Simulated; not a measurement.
**ZnBr2 (model cell, started as rutile): a soft mode frozen in**

Wanted: the energy along a soft mode of ZnBr2 (model cell, started as rutile) and the structure at the end.

Main program and level: unnamed code; DFT PBEsol, scalar-relativistic, plane waves, PAW.

Most raw output is cut from this account.

The structure was built from a prototype and need not be the compound's stable phase.

## (1) Starting point

The structure is tetragonal, space group P4_2/mnm (No. 136). The conventional cell has a = 6.378 Å, b = 6.378 Å, c = 3.710 Å, α = 90.00°, β = 90.00°, γ = 90.00°. Nearest to Zn lie 6 Br at 2.52 to 2.80 Å. Br has 3 Zn at 2.52 to 2.80 Å nearest. Farther neighbours and most contacts between anions are not listed.

## (2) The dispersion

The cell comes from relaxations at this level that are not shown. The mesh has a single point along some directions, so zone-edge points there are not solved. Linear response on a 1×1×2 q mesh gives force constants as far as a supercell of that size would.

Contents of input.yaml:

```yaml
crystal:
  lattice:
    - [6.3778174714, 0.0, 0.0]
    - [0.0, 6.3778174714, 0.0]
    - [0.0, 0.0, 3.7095408363]
  atoms:
    - { symbol: Zn, position: [0.0, 0.0, 0.0] }
    - { symbol: Zn, position: [0.5, 0.5, 0.5] }
    - { symbol: Br, position: [0.3103537835, 0.3103537835, 0.0] }
    - { symbol: Br, position: [0.6896462165, 0.6896462165, 0.0] }
    - { symbol: Br, position: [0.8103537835, 0.1896462165, 0.5] }
    - { symbol: Br, position: [0.1896462165, 0.8103537835, 0.5] }
kpoints:
  mp_grid: { grid: [4, 4, 6] }
hamiltonian:
  xc: pbesol
scf:
  occupations: { method: fixed }
output:
  eigenvalues: true
phonons:
  method: dfpt
  dielectric: true
  rigid_motions: translations
  raman: true
  qmesh: [1, 1, 2]
  temperatures: { t_max: 1000, t_step: 50 }
  qpath:
    path:
      - [[0.0, 0.0, 0.0], [0.0, 0.5, 0.0], [0.5, 0.5, 0.0], [0.0, 0.0, 0.0], [0.0, 0.0, 0.5], [0.0, 0.5, 0.5], [0.5, 0.5, 0.5], [0.0, 0.0, 0.5]]
      - [[0.0, 0.5, 0.0], [0.0, 0.5, 0.5]]
      - [[0.5, 0.5, 0.0], [0.5, 0.5, 0.5]]
    npoints: 10
```

Run with:

```bash
$ dft run input.yaml --threads 8 --pin off --max-ram 14336MiB --backend cpu --events-out ev --progress --plain --runs-dir out
```

Run time: 3.2 min. Hardware: 8 threads of Intel Xeon 6975P-C (Granite Rapids), shared host; peak memory 3.6 GiB; 20 min of CPU time.

Numbers from this step:

| Property | Result |
| --- | --- |
| gap on the k-mesh | 1.788 eV |
| volume per atom | 25.15 Å³ |
| sum-rule residual before enforcement | 3.61e-5 eV/Å² |
| miss of the charge sum rule | 0.006474 e |
| estimated error of the dielectric tensor | 0.02650 |
| estimated error of the Born charges | 0.03295 e |
| point group | 4/mmm |
| highest optical mode at the zone centre (no LO-TO term) | 194.9 cm⁻¹ |
| lowest optical zone-centre mode | -46.08 cm⁻¹ |
| mean high-frequency dielectric constant | 5.016 |
| largest Born charge (third of the trace) | 2.703 e |
| top of the zone-centre spectrum with the field | 223.0 cm⁻¹ |
| lowest mode on the q mesh (acoustic modes at Γ apart) | -51.01 cm⁻¹ |
| highest frequency at a solved wavevector (no LO-TO term at Γ) | 205.3 cm⁻¹ |

Frequencies (cm⁻¹) solved at each irreducible wavevector; negative means imaginary. Frequencies by wavevector, by row:

```tsv
q in reciprocal lattice units	star	mode 1	mode 2	mode 3	mode 4	mode 16	mode 17	mode 18
0 0 0	1	-46.1	-46.1	-3.4	0	187.3	194.9	194.9
0 0 -0.5	1	-51	-51	50	50	173.5	205.3	205.3
```

Symmetry leaves 2 wavevectors to solve. The lowest mode among them, the acoustic zeros apart, lies at q = (0, 0, -0.5) and is imaginary, 51.0i cm⁻¹, so the energy falls along it.

The log warns of the k mesh: “the force constants stand on the 4×4×6 k-mesh, whose period is 9.90 times the interband length at k = (0.0000, 0.0000, 0.0000), direct gap 1.788 eV, under 14: take them and everything formed from them as unconverged”.

## (3) The mode frozen in, largest atomic shift 0 Å

The mode followed lies at Γ with frequency 46.1i cm⁻¹ and is 2-fold degenerate, one of the unstable modes though not the softest. At small amplitude the distorted cell has space group no. 6 by a symmetry search on the positions. The undistorted cell that holds it gives the zero of energy on the same k mesh.

input.yaml, the sections that differ from step 2:

```yaml
scf:
  occupations: { method: gaussian, width: 0.02 }
output:
  forces: true
  stress: true
  eigenvalues: true
# crystal, kpoints, hamiltonian: as in step 2
# phonons: removed
```

Run time: 1.3 s. Hardware: 8 threads; peak memory 0.62 GiB; 6.9 s of CPU time.

Numbers from this step:

* pressure: 2.17e-4 GPa
* energy from the undistorted cell: 0 meV/atom

At this level the gap is 1.79 eV on the k-mesh of the self-consistent run, which can miss the band edges.

## (4) The mode frozen in, largest atomic shift 0.22 Å

The atoms are moved along the unstable eigenvector, the largest shift by 0.22 Å, with the cell fixed.

input.yaml, the sections that differ from step 3:

```yaml
crystal:
  lattice:
    - [6.3778174714, 0.0, 0.0]
    - [0.0, 6.3778174714, 0.0]
    - [0.0, 0.0, 3.7095408363]
  atoms:
    - { symbol: Zn, position: [0.027236593, 0.0211670165, 0.0] }
    - { symbol: Zn, position: [0.5240967834, 0.483062894, 0.5] }
    - { symbol: Br, position: [0.3000204408, 0.3115189463, 0.0] }
    - { symbol: Br, position: [0.6793128739, 0.6908113794, 0.0] }
    - { symbol: Br, position: [0.7996858236, 0.1867505299, 0.5] }
    - { symbol: Br, position: [0.1789782567, 0.8074580968, 0.5] }
# kpoints, hamiltonian, scf, output: as in step 3
```

Elapsed: 2.4 s, on 8 threads; peak memory 0.58 GiB.

Numbers from this step:

- pressure: 0.2664 GPa
- gap on the k-mesh: 1.811 eV
- energy from the undistorted cell: -2.43 meV/atom

The energy, extrapolated to zero smearing, is -2.43 meV/atom against the undistorted cell.

The run ends at a pressure of 0.27 GPa, with forces up to 0.16 eV/Å.

## (5) Energy along the mode, all amplitudes (two of the runs are shown above)

An imaginary frequency means negative curvature, so the energy should fall and then rise again as anharmonic terms take over.

This step gave:

| Property | Result |
| --- | --- |
| depth at the lowest point sampled | 2.43 meV/atom |
| largest atomic shift at that point | 0.22 Å |

The energy from the parent by largest atomic shift:

```tsv
largest atomic shift (Å)	energy from the parent (meV/atom)
0.000	0
0.040	-0.148
0.080	-0.564
0.140	-1.50
0.220	-2.43
0.320	0.096
0.450	21.0
```

Displacement at unit largest shift by atom:

```tsv
atom	x (Å)	y (Å)	z (Å)	size
Zn1	0.79	0.61	0.00	1.00
Zn2	0.70	-0.49	0.00	0.85
Br3	-0.30	0.03	0.00	0.30
Br4	-0.30	0.03	0.00	0.30
Br5	-0.31	-0.08	0.00	0.32
Br6	-0.31	-0.08	0.00	0.32
```

The lowest of the steps tried is at 0.22 Å, 2.43 meV/atom below the parent; the bottom of the well need not coincide with a step.

## (6) Relaxation from the frozen mode

Starting from the lowest point found, all atoms and the cell are let go, so that strain and other modes of the same symmetry can join in.

Edit input.yaml of step 4 so:

```diff
@@ -17,3 +17,3 @@
 scf:
-  occupations: { method: gaussian, width: 0.02 }
+  occupations: { method: fixed }
 output:
@@ -22 +22,6 @@
   eigenvalues: true
+relax:
+  adjacent_minimum: "off"
+  f_tol: 0.002
+  max_steps: 120
+  cell: { stress_tol: 0.03 }
```

Run time: 43 s. Hardware: 8 threads; peak memory 0.69 GiB; 4.8 min of CPU time.

Relaxation path:

```tsv
step	energy less that of the first step (eV)	largest force component (eV/Å)	pressure (GPa)	volume (Å³)
1	0.0000	0.1400	0.27	150.89
2	-0.0107	0.0877	-0.02	153.78
3	-0.0201	0.1036	-0.16	155.55
4	-0.0609	0.1304	0.20	159.42
5	-0.0886	0.2517	0.40	164.06
6	-0.1233	0.2384	-0.26	162.55
7	-0.1278	0.0634	0.08	159.25
8	-0.1362	0.0276	-0.05	160.17
9	-0.1367	0.0040	0.01	160.00
10	-0.1367	0.0009	0.00	160.02
11*	-0.1412	0.0018	0.03	160.02
12	-0.1415	0.0042	0.00	160.74
13	-0.1414	0.0139	0.05	161.14
14	-0.1415	0.0014	0.00	161.06
15	-0.1414	0.0005	0.00	161.52
16*	-0.1419	0.0004	0.00	161.52
```

Relaxation steps marked * repeat the geometry before them on a plane-wave basis chosen anew for their cell, so energy and pressure can jump there. Relaxation step 13 was tried and not accepted.

The run keeps the 2 symmetry operations that it works with, so distortions that break them were not tested.

```tsv
cell as run	before	after	change
a (Å)	6.378	6.172	-3.2 %
b (Å)	6.378	7.205	+13.0 %
c (Å)	3.710	3.632	-2.1 %
volume (Å³/atom)	25.15	26.92	+7.0 %
```

The atoms that moved most (Å, as changes of fractional coordinates times the final cell):

```tsv
atom	dx	dy	dz	length
Br6	0.132	0.476	0.000	0.494
Br4	0.130	-0.461	0.000	0.479
Br3	-0.309	0.361	0.000	0.475
Br5	-0.307	-0.347	0.000	0.463
Zn2	0.187	-0.343	0.000	0.391
Zn1	0.168	0.315	0.000	0.357
```

The relaxed structure:

```cif
data_structure
_symmetry_space_group_name_H-M 'P 1'
_symmetry_Int_Tables_number 1
_cell_length_a 6.1722
_cell_length_b 7.2047
_cell_length_c 3.6322
_cell_angle_alpha 90.000
_cell_angle_beta 90.000
_cell_angle_gamma 89.999
_cell_volume 161.52
loop_
_atom_site_label
_atom_site_type_symbol
_atom_site_fract_x
_atom_site_fract_y
_atom_site_fract_z
_atom_site_occupancy
Zn1 Zn 0.05437 0.06486 0.00000 1
Zn2 Zn 0.55439 0.43540 0.50000 1
Br3 Br 0.24990 0.36163 0.00000 1
Br4 Br 0.70038 0.62680 0.00000 1
Br5 Br 0.74990 0.13861 0.50000 1
Br6 Br 0.20038 0.87347 0.50000 1
```

This step gave:

```
pressure          : 5.17e-4 GPa
gap on the k-mesh : 2.532 eV
volume per atom   : 26.92 Å³
```

The distorted start has space group Pm; the relaxation ends in Pmn2_1.

## (7) Modes of the new phase

A relaxed structure may still be a saddle point, so its zone-centre modes are computed. The response to a homogeneous field gives the Born charges and the dielectric tensor, and its change with displacement the Raman tensors.

Contents of input.yaml:

```yaml
crystal:
  lattice:
    - [6.1722357221, 5.43406e-05, 0.0]
    - [5.43406e-05, 7.2047228544, 0.0]
    - [0.0, 0.0, 3.6322494962]
  atoms:
    - { symbol: Zn, position: [0.0543745022, 0.0648565337, 0.0] }
    - { symbol: Zn, position: [0.5543937613, 0.4354040321, 0.5] }
    - { symbol: Br, position: [0.249902083, 0.3616308177, 0.0] }
    - { symbol: Br, position: [0.7003755807, 0.6267953181, 0.0] }
    - { symbol: Br, position: [0.7499015659, 0.1386126416, 0.5] }
    - { symbol: Br, position: [0.2003832782, 0.8734695197, 0.5] }
kpoints:
  mp_grid: { grid: [4, 4, 6] }
hamiltonian:
  xc: pbesol
scf:
  occupations: { method: fixed }
output:
  eigenvalues: true
phonons:
  method: dfpt
  dielectric: true
  rigid_motions: translations
  raman: true
```

Elapsed: 5.4 min, on 8 threads; peak memory 3.5 GiB; 36 min of CPU time.

Numbers from this step:

| Quantity | Value |
| --- | --- |
| sum-rule residual before enforcement | 1.78e-4 eV/Å² |
| miss of the charge sum rule | 0.005427 e |
| estimated error of the dielectric tensor | 0.02241 |
| estimated error of the Born charges | 0.02795 e |
| point group | m |
| highest optical mode at the zone centre (no LO-TO term) | 219.6 cm⁻¹ |
| lowest optical zone-centre mode | -15.81 cm⁻¹ |
| mean high-frequency dielectric constant | 4.221 |
| largest Born charge (third of the trace) | 2.26 e |
| top of the zone-centre spectrum with the field | 226.5 cm⁻¹ |

Without the LO-TO term. Patterns of degenerate modes are one choice out of their space. Modes at Γ, with each element's share of the kinetic energy (negative means imaginary):

```tsv
mode	frequency (cm⁻¹)	symmetry	Zn %	Br %
1	-15.8	A''	39	61
2	0.0	acoustic	29	71
3	0.0	acoustic	29	71
4	0.0	acoustic	29	71
5	42.9	not assigned	10	90
6	44.5	not assigned	9	91
7	61.8	A'	15	85
8	71.8	A''	7	93
9	74.0	A'	55	45
10	82.4	A'	15	85
11	113.3	A'	29	71
12	149.8	A'	57	43
13	159.4	A'	21	79
14	163.1	not assigned	62	38
15	164.4	not assigned	55	45
16	191.9	A'	43	57
17	197.8	A'	40	60
18	219.6	A'	56	44
```

Displacements in mode 1 (-15.8 cm⁻¹), the largest set to 1:
```
Zn1  0.00  0.00 -0.90
Zn2  0.00  0.00  0.90
Br3  0.00  0.00 -0.25
Br4  0.00  0.00  1.00
Br5  0.00  0.00  0.25
Br6  0.00  0.00 -1.00
```

Displacements in mode 17 (197.8 cm⁻¹), the largest set to 1:
```
Zn1 -0.32 -1.00  0.00
Zn2  0.32 -1.00  0.00
Br3  0.68  0.93  0.00
Br4 -0.14 -0.11  0.00
Br5 -0.68  0.93  0.00
Br6  0.14 -0.11  0.00
```

Optical modes at the zone centre, without and with the macroscopic field of the longitudinal modes; each column is sorted by frequency, so a row need not hold one and the same mode. Modes with and without the field, by row:

```tsv
rank among optical modes	no field (cm⁻¹)	q along (1, 0, 0) (cm⁻¹)	q along (0, 1, 0) (cm⁻¹)	q along (0, 0, 1) (cm⁻¹)
1	-15.8	-15.8	-15.8	-15.8
2	42.9	43.2	42.9	42.9
3	44.5	44.5	44.5	56.2
4	61.8	61.8	62.8	61.8
5	71.8	71.8	71.8	71.8
6	74	82.4	74	74
7	82.4	98.7	82.5	82.4
8	113.3	113.4	113.3	113.3
9	149.8	149.8	149.9	149.8
10	159.4	163.1	159.4	159.4
11	163.1	164.4	163.1	164.4
12	164.4	191	164.4	191.9
13	191.9	191.9	194.3	197.8
14	197.8	197.8	219.6	217.1
15	219.6	219.9	226.5	219.6
```

Born charge (rows field, columns displacement) (e), principal values of the symmetric part by kind of site:

```tsv
atom	atoms with these values	low	middle	high	mean
Zn1	2	1.91	2.12	2.75	2.26
Br3	2	-1.77	-1.29	-0.52	-1.19
Br4	2	-1.46	-1.17	-0.57	-1.07
```

In full for Br3:

```
-1.35 -0.68  0.00
-0.50 -0.93  0.00
 0.00  0.00 -1.29
```

High-frequency dielectric tensor:

```
4.14 0.00 0.00
0.00 3.93 0.00
0.00 0.00 4.59
```

Transverse modes; imaginary modes are left out. Infrared lines, with heights relative to the strongest:

```tsv
position (cm⁻¹)	relative intensity
43	0.3
44	11
62	0.8
72	0.0
74	30
82	0.1
113	0.0
150	0.4
159	40
163	100
164	0.0
192	25
198	32
220	0.3
```

Activity x (w_L - w)^4 (n + 1)/w, 532 nm, 300 K; imaginary modes are left out; modes without the macroscopic field alone. Raman lines, with heights relative to the strongest:

```tsv
position (cm⁻¹)	relative intensity
43	58
44	76
62	32
72	8.2
74	9.2
82	13
113	100
150	1.4
159	30
163	1.2
164	1.4
192	4.6
198	2.3
220	24
```

Before it was imposed, the acoustic sum rule was missed by 1.8e-4 eV/Å² and the charge sum rule by 0.0054 e. Small misses are needed for a sound result but don't prove that mesh and cutoff are converged. The lowest optical mode is imaginary, 15.8i cm⁻¹, so the energy falls along it.

The log warns of the k mesh: “the force constants stand on the 4×4×6 k-mesh, whose period is 10.93 times the interband length at k = (0.0000, 0.0000, 0.0000), direct gap 2.611 eV, under 14: take them and everything formed from them as unconverged”.

## (8) The phases reached

The phases reached along the modes that were followed are set side by side.

Energies are those of the first relaxation, on the mesh of the frozen mode; space group, volume and gap are those of the last relaxation. Phases, by row:

```tsv
mode frozen in	space group	energy from parent (meV/atom)	volume (Å³/atom)	gap on mesh (eV)	lowest zone-centre optical mode (cm⁻¹)	largest shift (Å)
parent	P4_2/mnm	0	25.15	1.788	–	–
q = (0, 0, -0.5), 51i cm⁻¹	Cmcm	-9.26	26.53	2.263	–	0.514
q = (0, 0, -0.5), 51i cm⁻¹	P4_32_12	-23.52	29.08	2.611	–	0.598
q = (0, 0, -0.5), 51i cm⁻¹	P4_12_12	-23.52	29.08	2.611	–	0.598
q = (0, 0, 0), 46i cm⁻¹	Pmn2_1	-26.07	26.9	2.531	-15.3	0.567
q = (0, 0, 0), 46i cm⁻¹	Amm2	-4.39	25.79	1.96	-48.4	0.378
q = (0, 0, 0), 46i cm⁻¹	Pmn2_1	-26.07	26.92	2.532	-15.8	0.569
```

## (9) Results

```json
{
 "unstable mode of the parent": "q = (0, 0, 0), 46i cm⁻¹",
 "depth at the lowest point sampled": "2.43 meV/atom",
 "largest atomic shift at that point": "0.22 Å",
 "space group reached (within 0.01 Å)": "Pmn2_1",
 "energy gained over the parent (first relaxation, on the mesh of the frozen mode)": "26.1 meV/atom",
 "volume per atom, phase reached": "26.9 Å³",
 "gap on the k-mesh, phase reached": "2.53 eV",
 "lowest optical zone-centre mode, phase reached": "-15.8 cm⁻¹",
 "highest optical mode at the zone centre (no LO-TO term), phase reached": "220 cm⁻¹"
}
```

**Reading.** Along this mode the structure falls into Pmn2_1, 26.1 meV/atom below the parent. At the parent's cell the well is 2.43 meV/atom deep on the steps tried, with its lowest point at a shift of 0.22 Å. Relaxing atoms and cell changes the gain by +23.64 meV/atom against the lowest step (energies at zero smearing). Most of the total comes from this relaxation. The new phase still has an imaginary mode at the zone centre of its cell, so it is a saddle point on the way to a lower structure. Of the 6 patterns followed to their end from this parent, this one reaches the lowest energy. Each path keeps the symmetry of its pattern, so a lower phase may lie along a pattern not tried. With the field response the log warns that the k mesh is coarse for the force constants too, so the frequencies may not be converged. The q mesh is too sparse to interpolate, so only the solved wavevectors are given. The program warns that the interpolation holds no quadrupole term, so branches close to Γ can be off in this crystal. The starting cell was built on a prototype and not taken from a measurement, so the phase need not exist.

[Logs are printed without paths, hosts, clocks, repeated set-up lines and the standing remarks that a program may print on its own settings, such as how far it seeks lower states.]

[Hosts, paths, dates, database ids (printed as entryN), source tags and the programs' standing remarks are cut or masked in the printed files.]
